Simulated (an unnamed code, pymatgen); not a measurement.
## Powder patterns of Co3BiC2 with pymatgen

Wanted: positions, intensities and indices of the lines of Co3BiC2. The structure is made up (other elements in a known structure type) and was relaxed with DFT (PBEsol) in that symmetry; it need not be stable.

Library: pymatgen 2026.9.24; kinematic powder X-ray diffraction, neutral independent atoms without anomalous dispersion, Lorentz-polarisation factor of an unpolarised beam without monochromator. For the neutron runs: kinematic powder neutron diffraction, constant wavelength, bound coherent scattering lengths of natural elements, Lorentz factor 1/(sin² θ cos θ), nuclear scattering alone.

## Run 1: Cu Kα1 X-rays, λ = 1.54056 Å

POSCAR:

```
sample
1.0
    5.0754259500     0.0000000000     0.0000000000
   -2.5377129700     4.3954478000     0.0000000000
    0.0000000000     0.0000000000     2.8345270700
Bi Co C
1 3 2
Direct
0.00000000 0.00000000 0.00000000
0.00000000 0.50000000 0.50000000
0.50000000 0.50000000 0.50000000
0.50000000 0.00000000 0.50000000
0.66666667 0.33333333 0.00000000
0.33333333 0.66666667 0.00000000
```

File run.py:

```python
from pymatgen.analysis.diffraction.xrd import XRDCalculator
from pymatgen.core import Structure

s = Structure.from_file("POSCAR")
print(s.composition.formula, "|", len(s), "sites | density %.3f g/cm^3" % s.density)
calc = XRDCalculator(wavelength="CuKa1")
pat = calc.get_pattern(s, two_theta_range=(10, 80))
rows = sorted(zip(pat.y, pat.x, pat.d_hkls, pat.hkls), key=lambda r: -r[0])[:25]
print("the strongest lines\n     I   2theta       d  hkl")
for i, tt, d, hkls in rows:
    print("%6.1f %8.3f %7.4f  " % (i, tt, d) + " ".join("(" + " ".join(map(str, h["hkl"])) + ")x%d" % h["multiplicity"] for h in hkls))
```

```console
$ python run.py
```

```text
Co3 Bi1 C2 | 6 sites | density 10.761 g/cm^3
the strongest lines
     I   2theta       d  hkl
 100.0   37.732  2.3822  (1 0 -1 1)x12
  86.4   41.035  2.1977  (2 0 -2 0)x6
  61.8   48.084  1.8907  (2 -1 -1 1)x12
  58.5   20.186  4.3954  (1 0 -1 0)x6
  41.6   65.017  1.4333  (3 -1 -2 1)x24
  24.5   35.340  2.5377  (2 -1 -1 0)x6
  17.9   72.572  1.3016  (3 0 -3 1)x12
  16.1   74.755  1.2689  (4 -2 -2 0)x6
  10.0   55.246  1.6613  (3 -1 -2 0)x12
   7.8   65.844  1.4173  (0 0 0 2)x2
   5.6   77.000  1.2374  (2 -1 -1 2)x12
   5.4   69.647  1.3489  (1 0 -1 2)x12
   4.6   63.435  1.4651  (3 0 -3 0)x6
   4.0   78.374  1.2191  (4 -1 -3 0)x12
   0.7   31.537  2.8345  (0 0 0 1)x2
   0.3   52.655  1.7368  (2 0 -2 1)x12
```

Time and hardware: 1.3 s on 4 threads of Arm Neoverse V2 (shared host), peak memory 0.17 GiB.

16 lines are printed; the strongest is 101 at 37.73° (d = 2.382 Å).

## Run 2: neutrons of λ = 1 Å

File run.py:

```python
from pymatgen.analysis.diffraction.neutron import NDCalculator
from pymatgen.core import Lattice, Structure

s = Structure.from_spacegroup(
    "P6/mmm", Lattice.hexagonal(5.07543, 2.83453),
    ["Bi", "Co", "C"],
    [[0, 0, 0],
     [0, 0.5, 0.5],
     [2/3, 1/3, 0]], tol=1e-3)
print(s.composition.formula, "|", len(s), "sites | density %.3f g/cm^3" % s.density)
calc = NDCalculator(wavelength=1)
pat = calc.get_pattern(s, two_theta_range=(1, 65))
print("2theta      d       I   hkl x multiplicity")
for tt, d, i, hkls in zip(pat.x, pat.d_hkls, pat.y, pat.hkls):
    if i >= 0.5:
        print("%7.3f %7.4f %7.2f  " % (tt, d, i) + " ".join("(" + " ".join(map(str, h["hkl"])) + ")x%d" % h["multiplicity"] for h in hkls))
```

```console
$ python run.py
```

```text
Co3 Bi1 C2 | 6 sites | density 10.761 g/cm^3
2theta      d       I   hkl x multiplicity
 20.320  2.8345   12.79  (0 0 0 1)x2
 22.726  2.5377   56.03  (2 -1 -1 0)x6
 24.232  2.3822    5.07  (1 0 -1 1)x12
 26.301  2.1977    9.91  (2 0 -2 0)x6
 30.669  1.8907  100.00  (2 -1 -1 1)x12
 33.462  1.7368    4.48  (2 0 -2 1)x12
 39.908  1.4652   19.48  (3 0 -3 0)x6
 40.834  1.4333    3.83  (3 -1 -2 1)x24
 41.316  1.4173   14.01  (0 0 0 2)x2
 45.183  1.3016   49.50  (3 0 -3 1)x12
 46.414  1.2689   34.30  (4 -2 -2 0)x6
 47.667  1.2374   28.55  (2 -1 -1 2)x12
 49.642  1.1911    6.24  (2 0 -2 2)x12
 51.155  1.1581   13.98  (4 -2 -2 1)x12
 53.035  1.1199    2.45  (4 -1 -3 1)x24
 54.132  1.0989    2.71  (4 0 -4 0)x6
 58.420  1.0246    1.71  (4 0 -4 1)x12
 58.791  1.0187   20.32  (3 0 -3 2)x12
 62.837  0.9592   18.39  (5 -1 -4 0)x12
 63.509  0.9501    1.86  (5 -2 -3 1)x24
 63.863  0.9453   41.24  (4 -2 -2 2)x12
 63.901  0.9448    1.65  (0 0 0 3)x2
```

Run time: 1.1 s on 4 threads of Arm Neoverse V2 (shared host), peak memory 0.17 GiB.

22 lines are printed; the strongest is 111 at 30.67° (d = 1.891 Å).

## Run 3

sample.cif:

```cif
data_sample
_cell_length_a 5.07543
_cell_length_b 5.07543
_cell_length_c 2.83453
_cell_angle_alpha 90.0000
_cell_angle_beta 90.0000
_cell_angle_gamma 120.0000
_space_group_name_H-M_alt 'P6/mmm'
_space_group_IT_number 191
loop_
_space_group_symop_operation_xyz
  'x,y,z'
  '-x,-y,-z'
  'x-y,x,z'
  '-x+y,-x,-z'
  '-y,x-y,z'
  'y,-x+y,-z'
  '-x,-y,z'
  'x,y,-z'
  '-x+y,-x,z'
  'x-y,x,-z'
  'y,-x+y,z'
  '-y,x-y,-z'
  '-y,-x,-z'
  'y,x,z'
  '-x,-x+y,-z'
  'x,x-y,z'
  '-x+y,y,-z'
  'x-y,-y,z'
  'y,x,-z'
  '-y,-x,z'
  'x,x-y,-z'
  '-x,-x+y,z'
  'x-y,-y,-z'
  '-x+y,y,z'
loop_
_atom_site_label
_atom_site_type_symbol
_atom_site_fract_x
_atom_site_fract_y
_atom_site_fract_z
_atom_site_occupancy
  Bi1 Bi 0.000000 0.000000 0.000000 1
  Co1 Co 0.000000 0.500000 0.500000 1
  C1 C 0.666667 0.333333 0.000000 1
```

run.py:

```python
from pymatgen.analysis.diffraction.xrd import XRDCalculator
from pymatgen.core import Structure

s = Structure.from_file("sample.cif")
print(s.composition.formula, "|", len(s), "sites | density %.3f g/cm^3" % s.density)
calc = XRDCalculator(wavelength=0.154)
pat = calc.get_pattern(s, two_theta_range=(10, 90))
rows = sorted(zip(pat.y, pat.x, pat.d_hkls, pat.hkls), key=lambda r: -r[0])[:25]
print("the strongest lines\n     I   2theta       d  hkl")
for i, tt, d, hkls in rows:
    print("%6.1f %8.3f %7.4f  " % (i, tt, d) + " ".join("(" + " ".join(map(str, h["hkl"])) + ")x%d" % h["multiplicity"] for h in hkls))
```

```console
$ python run.py
```

```text
Co3 Bi1 C2 | 6 sites | density 10.761 g/cm^3
the strongest lines
     I   2theta       d  hkl
 100.0   10.174  0.8684  (4 0 -4 2)x12
  99.1   12.336  0.7166  (6 -2 -4 2)x24
  85.5   10.759  0.8213  (3 -1 -2 3)x24
  85.0   10.638  0.8307  (6 -2 -4 0)x12
  65.2   11.622  0.7605  (6 -1 -5 1)x24
  61.2   11.836  0.7468  (4 -1 -3 3)x24
  52.9   12.945  0.6831  (7 -2 -5 1)x24
  50.3   13.137  0.6731  (5 -1 -4 3)x24
  48.8   12.627  0.7002  (7 -3 -4 1)x24
  48.2   10.902  0.8106  (6 -3 -3 1)x12
  46.2   12.824  0.6895  (5 -2 -3 3)x24
  46.2   10.524  0.8396  (5 0 -5 1)x12
  46.1   14.431  0.6131  (8 -3 -5 1)x24 (7 0 -7 1)x12
  44.9   11.130  0.7941  (3 0 -3 3)x12
  42.4   15.808  0.5599  (8 -2 -6 2)x24
  39.9   13.590  0.6508  (6 0 -6 2)x12
  39.9   13.111  0.6744  (2 0 -2 4)x12
  38.3   11.125  0.7944  (5 -1 -4 2)x24
  38.1   13.558  0.6523  (7 -1 -6 1)x24
  37.4   16.423  0.5391  (6 -2 -4 4)x24
  33.6   14.299  0.6187  (4 -2 -2 4)x12
  32.7   10.755  0.8216  (5 -2 -3 2)x24
  30.4   12.067  0.7326  (6 0 -6 0)x6
  29.5   14.604  0.6058  (6 -1 -5 3)x24
  28.6   15.520  0.5703  (8 -1 -7 1)x24
```

Run time: 2.8 s on 4 threads of Arm Neoverse V2 (shared host), peak memory 0.28 GiB.

What went wrong?

The fault: wavelength typed in nm, read as angstrom. Wavelengths are read in Å: 0.154 nm is 1.54 Å. At a tenth of the wavelength every line of note sits under 10° and the range holds only very high orders. This output isn't the pattern of the compound under the conditions meant.

**Reading.** The cell of run 1 is hexagonal, P6/mmm. In the true structure no condition holds for general hkl: the lattice is primitive. The space group sets no further condition on zones or rows. Absences alone leave P3, P-3, P312, P321, P3m1, P31m, P-31m, P-3m1, P6, P-6, P6/m, P622, P6mm, P-6m2, P-62m and P6/mmm; intensities must choose among them. pymatgen writes hexagonal indices with four numbers and prints one member of each family of equal d, which need not be the member that the centring allows; its multiplicities count absent members too.

[Logs are printed without paths, hosts, clocks, repeated set-up lines and the standing remarks that a program may print on its own settings, such as how far it seeks lower states.]

[A formula made up here can match a known compound.]
